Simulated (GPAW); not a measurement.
# Settings that the conductance of a Co chain with one bond drawn out by 1.4 Å needs, part 4 of 5

Aim: the cheapest settings that leave the conductance of a Co chain with one bond drawn out by 1.4 Å unchanged.

GPAW 26.7.0; GPAW LCAO, PAW setups; Landauer transmission from Green's functions with principal layers (ASE), zero bias.

So far, conductance (G₀): step 2 (base settings) 0.494; step 8 (width of the vacuum box) 0.477; step 9 (width of the vacuum box, box 6 × 6 Å) 0.489; step 10 (varying the width of the vacuum box, box 7.5 × 7.5 Å) 0.495; step 12 (varying the width of the vacuum box, box 13 × 13 Å) 0.493.

## 14. Grid spacing: h = 0.3

The real-space grid carries density and potential; a coarse one breaks translation symmetry along the lead and scatters electrons that should pass.

This step: GPAW LCAO, PAW setups; Landauer transmission from Green's functions with principal layers (ASE), zero bias (GPAW 26.7.0).

run.py

```python
import json
import numpy as np
from ase import Atoms
from ase.transport.calculators import TransportCalculator
from gpaw import GPAW, FermiDirac
from gpaw.lcao.tools import get_lcao_hamiltonian
from scipy.linalg import eigh

# The junction with lead layers at both ends, along the third cell vector
device = Atoms(
    ['Co', 'Co', 'Co', 'Co', 'Co', 'Co', 'Co', 'Co', 'Co', 'Co'],
    positions=[
        [4.50000, 4.50000, 1.07500],
        [4.50000, 4.50000, 3.22500],
        [4.50000, 4.50000, 5.37500],
        [4.50000, 4.50000, 7.52500],
        [4.50000, 4.50000, 9.67500],
        [4.50000, 4.50000, 13.22500],
        [4.50000, 4.50000, 15.37500],
        [4.50000, 4.50000, 17.52500],
        [4.50000, 4.50000, 19.67500],
        [4.50000, 4.50000, 21.82500]],
    cell=[[9.0, 0.0, 0.0], [0.0, 9.0, 0.0], [0.0, 0.0, 22.9]],
    pbc=True,
    magmoms=[2.0, 2.0, 2.0, 2.0, 2.0, 2.0, 2.0, 2.0, 2.0, 2.0])

# One principal layer of the lead: the first 3 atoms of the device
lead = Atoms(
    ['Co', 'Co', 'Co'],
    positions=[
        [4.50000, 4.50000, 1.07500],
        [4.50000, 4.50000, 3.22500],
        [4.50000, 4.50000, 5.37500]],
    cell=[[9.0, 0.0, 0.0], [0.0, 9.0, 0.0], [0.0, 0.0, 6.45]],
    pbc=True,
    magmoms=[2.0, 2.0, 2.0])

settings = dict(mode='lcao', basis='szp(dzp)', xc='LDA', h=0.3,
                occupations=FermiDirac(0.1), maxiter=250,
                mixer=dict(beta=0.05, nmaxold=8, weight=100.0),
                convergence=dict(density=0.0001))
energies = np.arange(-2, 2 + 1e-9, 0.05)
eta = 0.0001
n1, n2 = 1, 1
# k and -k transmit alike, so half of the mesh across the current serves
mesh = [(i, j) for i in range(n1) for j in range(n2) if (i, j) <= (-i % n1, -j % n2)]
weights = np.array([1 if (i, j) == (-i % n1, -j % n2) else 2 for i, j in mesh]) / (n1 * n2)

# [... helper functions left out ...]
fermi_lead = ground_state(lead, (1, 1, 18), 'lead.txt')
fermi_device = ground_state(device, (1, 1, 4), 'device.txt')
# [... loop over the mesh left out, but for ...]
        # Shift the lead onto the potential of the device's first layer
        shift = ((H[:, 0, 0] - H0[:, 0, 0]) / S0[0, 0]).real.mean()
# [...]
kT = 8.617333e-5 * 300
bias = [0.1, 0.2, 0.5, 1.0, 1.5, 2.0]
# [... integrals and printing left out ...]
```

Launch:

```sh
$ OMP_NUM_THREADS=1 OPENBLAS_NUM_THREADS=1 python run.py
```

Output:

```text
basis functions: device 90, principal layer 27
Fermi level: lead -0.6775 eV, device -0.8104 eV; lead shifted by 0.0148 eV
largest coupling past the next layer 3.42e-05 eV, largest misfit of the first layer 0.066 eV
  E-E_F (eV)   T up        T down      [channel counts left out]
    -2.000    5.7014e-01  5.5503e-01
    -1.950    5.6730e-01  5.6165e-01
    -1.900    5.6606e-01  5.6819e-01
    -1.850    5.6775e-01  5.7471e-01
    -1.800    5.4737e-01  5.8139e-01
    -1.750    5.6159e-01  5.8913e-01
    -1.700    5.5671e-01  5.9649e-01
    -1.650    4.9703e-01  6.0283e-01
    -1.600    7.0789e-01  6.0681e-01
    -1.550    6.5337e-01  6.1014e-01
    -1.500    6.4990e-01  6.1316e-01
    -1.450    6.5250e-01  6.1574e-01
    -1.400    6.5520e-01  6.1805e-01
    -1.350    6.5628e-01  6.2015e-01
    -1.300    6.5778e-01  6.2209e-01
    -1.250    6.7805e-01  6.2387e-01
[...]
1.650    4.3052e-01  3.2659e-01
     1.700    4.2869e-01  3.3369e-01
     1.750    4.2682e-01  3.4042e-01
     1.800    4.2491e-01  3.4661e-01
     1.850    4.2296e-01  3.5229e-01
     1.900    4.2097e-01  3.5747e-01
     1.950    4.1895e-01  3.6220e-01
     2.000    4.1690e-01  3.6649e-01
conductance at 300 K: 0.50589 G0 a cell; thermopower 1.602 uV/K
current from the zero-bias T(E) at 0.1 V: 3.9124 uA
current from the zero-bias T(E) at 0.2 V: 7.7754 uA
current from the zero-bias T(E) at 0.5 V: 19.172 uA
current from the zero-bias T(E) at 1.0 V: 37.832 uA
current from the zero-bias T(E) at 1.5 V: 54.888 uA
current from the zero-bias T(E) at 2.0 V: 70.696 uA
```

Run time: 22 s. Hardware: 1 thread of Arm Neoverse V2, shared host; peak memory 0.34 GiB.

Numbers from this step:

* conductance: 0.5059 G₀
* largest misfit of the first principal layer: 0.06559 eV
* shift that aligns the lead: 0.01477 eV
* transmission at the Fermi level, spin up: 0.4483
* transmission at the Fermi level, spin down: 0.5597

Each spin. The transmission, zone mean by energy, zero at the Fermi level:

```
energy (eV)  T, spin up  T, spin down
      -2.00       0.570         0.555
      -1.90       0.566         0.568
      -1.80       0.547         0.581
      -1.70       0.557         0.596
      -1.60       0.708         0.607
      -1.55       0.653         0.610
      -1.45       0.653         0.616
      -1.35       0.656         0.620
      -1.25       0.678         0.624
      -1.15       0.472         0.621
      -1.10       0.484         0.626
      -1.05       0.468         0.625
      -0.90       0.384         0.631
      -0.80       0.398         0.626
      -0.70       0.408         0.619
      -0.60       0.417         0.611
      -0.50       0.425         0.600
      -0.40       0.431         0.588
      -0.25       0.439         0.567
      -0.15       0.443         0.546
      -0.05       0.447         0.610
       0.00       0.448         0.560
       0.05       0.450         0.545
       0.15       0.452         0.522
       0.25       0.453         0.496
       0.40       0.454         0.446
       0.50       0.455         0.416
       0.60       0.454         0.229
       0.70       0.454         0.207
       0.80       0.452         0.123
       0.90       0.451         0.150
       1.05       0.448         0.194
       1.15       0.446         0.222
       1.25       0.443         0.248
       1.35       0.440         0.272
       1.45       0.437         0.293
       1.55       0.434         0.311
       1.70       0.429         0.334
       1.80       0.425         0.347
       1.90       0.421         0.357
       2.00       0.417         0.366
```

Not self-consistent under bias; the bias window is split evenly. Current through one cell, from the zero-bias transmission against bias:

```
bias (V)  current through one cell, from the zero-bias transmission (μA)
   0.100                                                            3.91
   0.200                                                            7.78
   0.500                                                            19.2
   1.000                                                            37.8
   1.500                                                            54.9
   2.000                                                            70.7
```

The conductance, 0.506 G₀, lies 2.4 % above that of the base run.

## 15. Varying the grid spacing

Edit run.py of step 14 so:

```diff
@@ -37,3 +37,3 @@
 
-settings = dict(mode='lcao', basis='szp(dzp)', xc='LDA', h=0.3,
+settings = dict(mode='lcao', basis='szp(dzp)', xc='LDA', h=0.26,
                 occupations=FermiDirac(0.1), maxiter=250,
```

Output:

```text
basis functions: device 90, principal layer 27
Fermi level: lead -0.6785 eV, device -0.8118 eV; lead shifted by 0.0152 eV
largest coupling past the next layer 3.42e-05 eV, largest misfit of the first layer 0.078 eV
  E-E_F (eV)   T up        T down      [channel counts left out]
    -2.000    5.7237e-01  5.5473e-01
    -1.950    5.7015e-01  5.6127e-01
    -1.900    5.6956e-01  5.6772e-01
    -1.850    5.7109e-01  5.7415e-01
    -1.800    5.7238e-01  5.8071e-01
    -1.750    5.7971e-01  5.8850e-01
    -1.700    5.8713e-01  5.9902e-01
    -1.650    5.9597e-01  6.0269e-01
    -1.600    6.0540e-01  6.0616e-01
    -1.550    6.1554e-01  6.0944e-01
    -1.500    6.2508e-01  6.1247e-01
    -1.450    6.3288e-01  6.1514e-01
    -1.400    6.3738e-01  6.1753e-01
    -1.350    6.3668e-01  6.1971e-01
    -1.300    6.2891e-01  6.2173e-01
    -1.250    6.1289e-01  6.2361e-01
[...]
1.650    4.3174e-01  3.2266e-01
     1.700    4.2992e-01  3.3026e-01
     1.750    4.2804e-01  3.3742e-01
     1.800    4.2612e-01  3.4403e-01
     1.850    4.2416e-01  3.5010e-01
     1.900    4.2215e-01  3.5567e-01
     1.950    4.2010e-01  3.6076e-01
     2.000    4.1802e-01  3.6538e-01
conductance at 300 K: 0.49419 G0 a cell; thermopower 0.512 uV/K
current from the zero-bias T(E) at 0.1 V: 3.8287 uA
current from the zero-bias T(E) at 0.2 V: 7.6553 uA
current from the zero-bias T(E) at 0.5 V: 19.095 uA
current from the zero-bias T(E) at 1.0 V: 37.725 uA
current from the zero-bias T(E) at 1.5 V: 54.805 uA
current from the zero-bias T(E) at 2.0 V: 70.589 uA
```

The job ended after 27 s (1 thread; peak memory 0.53 GiB).

Numbers from this step:

```
conductance                                 : 0.4942 G₀
largest misfit of the first principal layer : 0.07803 eV
shift that aligns the lead                  : 0.01520 eV
transmission at the Fermi level, spin up    : 0.4452
transmission at the Fermi level, spin down  : 0.5434
```

Each spin. The transmission, zone mean by energy, zero at the Fermi level:

```
energy (eV)  T, spin up  T, spin down
      -2.00       0.572         0.555
      -1.90       0.570         0.568
      -1.80       0.572         0.581
      -1.70       0.587         0.599
      -1.55       0.616         0.609
      -1.45       0.633         0.615
      -1.40       0.637         0.618
      -1.35       0.637         0.620
      -1.25       0.613         0.624
      -1.15       0.558         0.627
      -1.05       0.489         0.629
      -0.90       0.386         0.628
      -0.80       0.397         0.625
      -0.70       0.406         0.619
      -0.60       0.414         0.610
      -0.50       0.421         0.599
      -0.40       0.428         0.586
      -0.25       0.436         0.568
      -0.15       0.440         0.557
      -0.05       0.444         0.548
       0.00       0.445         0.543
       0.05       0.447         0.538
       0.15       0.449         0.526
       0.25       0.451         0.507
       0.40       0.453         0.455
       0.50       0.453         0.398
       0.55       0.453         0.362
       0.60       0.453         0.321
       0.70       0.453         0.220
       0.80       0.452         0.122
       0.90       0.451         0.147
       1.05       0.449         0.188
       1.15       0.447         0.216
       1.25       0.444         0.242
       1.35       0.441         0.266
       1.45       0.438         0.287
       1.55       0.435         0.306
       1.70       0.430         0.330
       1.80       0.426         0.344
       1.90       0.422         0.356
       2.00       0.418         0.365
```

Not self-consistent under bias; the bias window is split evenly. Current through one cell, from the zero-bias transmission against bias:

```
bias (V)  current through one cell, from the zero-bias transmission (μA)
   0.100                                                            3.83
   0.200                                                            7.66
   0.500                                                            19.1
   1.000                                                            37.7
   1.500                                                            54.8
   2.000                                                            70.6
```

The conductance equals that of the base run to 0.2 %.

## 16. Grid spacing: h = 0.22

Edit run.py of step 15 so:

```diff
@@ -37,3 +37,3 @@
 
-settings = dict(mode='lcao', basis='szp(dzp)', xc='LDA', h=0.26,
+settings = dict(mode='lcao', basis='szp(dzp)', xc='LDA', h=0.22,
                 occupations=FermiDirac(0.1), maxiter=250,
```

Output:

```text
basis functions: device 90, principal layer 27
Fermi level: lead -0.6775 eV, device -0.8115 eV; lead shifted by 0.0153 eV
largest coupling past the next layer 3.42e-05 eV, largest misfit of the first layer 0.077 eV
  E-E_F (eV)   T up        T down      [channel counts left out]
    -2.000    5.7371e-01  5.5481e-01
    -1.950    5.7170e-01  5.6135e-01
    -1.900    5.7139e-01  5.6782e-01
[...]
1.950    4.2007e-01  3.6122e-01
     2.000    4.1798e-01  3.6582e-01
conductance at 300 K: 0.49421 G0 a cell; thermopower 0.5983 uV/K
current from the zero-bias T(E) at 0.1 V: 3.8286 uA
current from the zero-bias T(E) at 0.2 V: 7.6536 uA
current from the zero-bias T(E) at 0.5 V: 19.084 uA
current from the zero-bias T(E) at 1.0 V: 37.716 uA
current from the zero-bias T(E) at 1.5 V: 54.829 uA
current from the zero-bias T(E) at 2.0 V: 70.635 uA
```

It took 36 s on 1 thread; peak memory 0.71 GiB.

Each spin. Transmission, zone mean against energy, zero at the Fermi level:

```
energy (eV)  T, spin up  T, spin down
      -2.00       0.574         0.555
      -1.85       0.574         0.574
      -1.70       0.587         0.599
      -1.60       0.608         0.606
      -1.45       0.632         0.616
      -1.40       0.636         0.618
      -1.30       0.627         0.622
      -1.15       0.558         0.629
      -1.05       0.491         0.631
      -0.90       0.387         0.628
      -0.75       0.402         0.623
      -0.60       0.414         0.611
      -0.50       0.422         0.600
      -0.35       0.431         0.581
      -0.20       0.438         0.562
      -0.05       0.444         0.550
       0.00       0.446         0.543
       0.05       0.447         0.537
       0.20       0.451         0.515
       0.35       0.453         0.474
       0.50       0.454         0.399
       0.55       0.454         0.363
       0.60       0.454         0.323
       0.75       0.453         0.134
       0.90       0.451         0.147
       1.05       0.449         0.189
       1.15       0.447         0.216
       1.30       0.443         0.255
       1.45       0.439         0.288
       1.60       0.434         0.315
       1.70       0.430         0.331
       1.85       0.424         0.351
       2.00       0.418         0.366
```

The conductance equals that of the base run to 0.2 %.

## 17. Grid spacing: h = 0.16

Edit run.py of step 16 so:

```diff
@@ -37,3 +37,3 @@
 
-settings = dict(mode='lcao', basis='szp(dzp)', xc='LDA', h=0.22,
+settings = dict(mode='lcao', basis='szp(dzp)', xc='LDA', h=0.16,
                 occupations=FermiDirac(0.1), maxiter=250,
```

Output:

```text
basis functions: device 90, principal layer 27
Fermi level: lead -0.6776 eV, device -0.8116 eV; lead shifted by 0.0152 eV
largest coupling past the next layer 3.42e-05 eV, largest misfit of the first layer 0.077 eV
  E-E_F (eV)   T up        T down      [channel counts left out]
    -2.000    5.7337e-01  5.5488e-01
    -1.950    5.7122e-01  5.6143e-01
    -1.900    5.7067e-01  5.6789e-01
[...]
1.950    4.1999e-01  3.6096e-01
     2.000    4.1791e-01  3.6555e-01
conductance at 300 K: 0.49376 G0 a cell; thermopower 0.5348 uV/K
current from the zero-bias T(E) at 0.1 V: 3.8254 uA
current from the zero-bias T(E) at 0.2 V: 7.6493 uA
current from the zero-bias T(E) at 0.5 V: 19.085 uA
current from the zero-bias T(E) at 1.0 V: 37.729 uA
current from the zero-bias T(E) at 1.5 V: 54.864 uA
current from the zero-bias T(E) at 2.0 V: 70.664 uA
```

Wall time 85 s (1 thread); peak memory 1.7 GiB.

The conductance equals that of the base run to 0.2 %.

## 18. Varying the grid spacing

Edit run.py of step 17 so:

```diff
@@ -37,3 +37,3 @@
 
-settings = dict(mode='lcao', basis='szp(dzp)', xc='LDA', h=0.16,
+settings = dict(mode='lcao', basis='szp(dzp)', xc='LDA', h=0.14,
                 occupations=FermiDirac(0.1), maxiter=250,
```

Output:

```text
basis functions: device 90, principal layer 27
Fermi level: lead -0.6776 eV, device -0.8116 eV; lead shifted by 0.0152 eV
largest coupling past the next layer 3.42e-05 eV, largest misfit of the first layer 0.077 eV
  E-E_F (eV)   T up        T down      [channel counts left out]
    -2.000    5.7334e-01  5.5492e-01
    -1.950    5.7112e-01  5.6147e-01
    -1.900    5.7048e-01  5.6794e-01
[...]
1.950    4.1998e-01  3.6098e-01
     2.000    4.1790e-01  3.6557e-01
conductance at 300 K: 0.49383 G0 a cell; thermopower 0.5426 uV/K
current from the zero-bias T(E) at 0.1 V: 3.8259 uA
current from the zero-bias T(E) at 0.2 V: 7.6499 uA
current from the zero-bias T(E) at 0.5 V: 19.085 uA
current from the zero-bias T(E) at 1.0 V: 37.73 uA
current from the zero-bias T(E) at 1.5 V: 54.865 uA
current from the zero-bias T(E) at 2.0 V: 70.659 uA
```

Elapsed: 2.1 min, on 1 thread; peak memory 2.5 GiB.

Each spin. Table of transmission, zone mean by energy, zero at the Fermi level:

```
energy (eV)  T, spin up  T, spin down
     -2.000       0.573         0.555
     -1.800       0.572         0.581
     -1.600       0.605         0.606
     -1.400       0.636         0.618
     -1.200       0.590         0.626
     -1.000       0.453         0.636
     -0.800       0.398         0.625
     -0.600       0.415         0.611
     -0.400       0.428         0.587
     -0.200       0.438         0.562
      0.000       0.446         0.542
      0.200       0.451         0.516
      0.400       0.453         0.455
      0.550       0.454         0.365
      0.600       0.454         0.325
      0.800       0.453         0.122
      1.000       0.450         0.175
      1.200       0.445         0.230
      1.400       0.440         0.277
      1.600       0.433         0.315
      1.800       0.426         0.344
      2.000       0.418         0.366
```

The conductance equals that of the base run to 0.2 %.

## 19. Convergence in the grid spacing

The runs and the base run on one axis.

This step: convergence of the conductance (GPAW 26.7.0).

Table of conductance by grid spacing:

```
grid spacing (Å)  conductance (G₀)
          0.1400             0.494
          0.1600             0.494
          0.1800             0.494
          0.2200             0.494
          0.2600             0.494
          0.3000             0.506
```

(Continued in part 5 of 5.)

[Logs are printed without paths, hosts, clocks, repeated set-up lines and the standing remarks that a program may print on its own settings, such as how far it seeks lower states.]

[Hosts, paths, dates, database ids (printed as entryN), source tags and the programs' standing remarks are cut or masked in the printed files.]
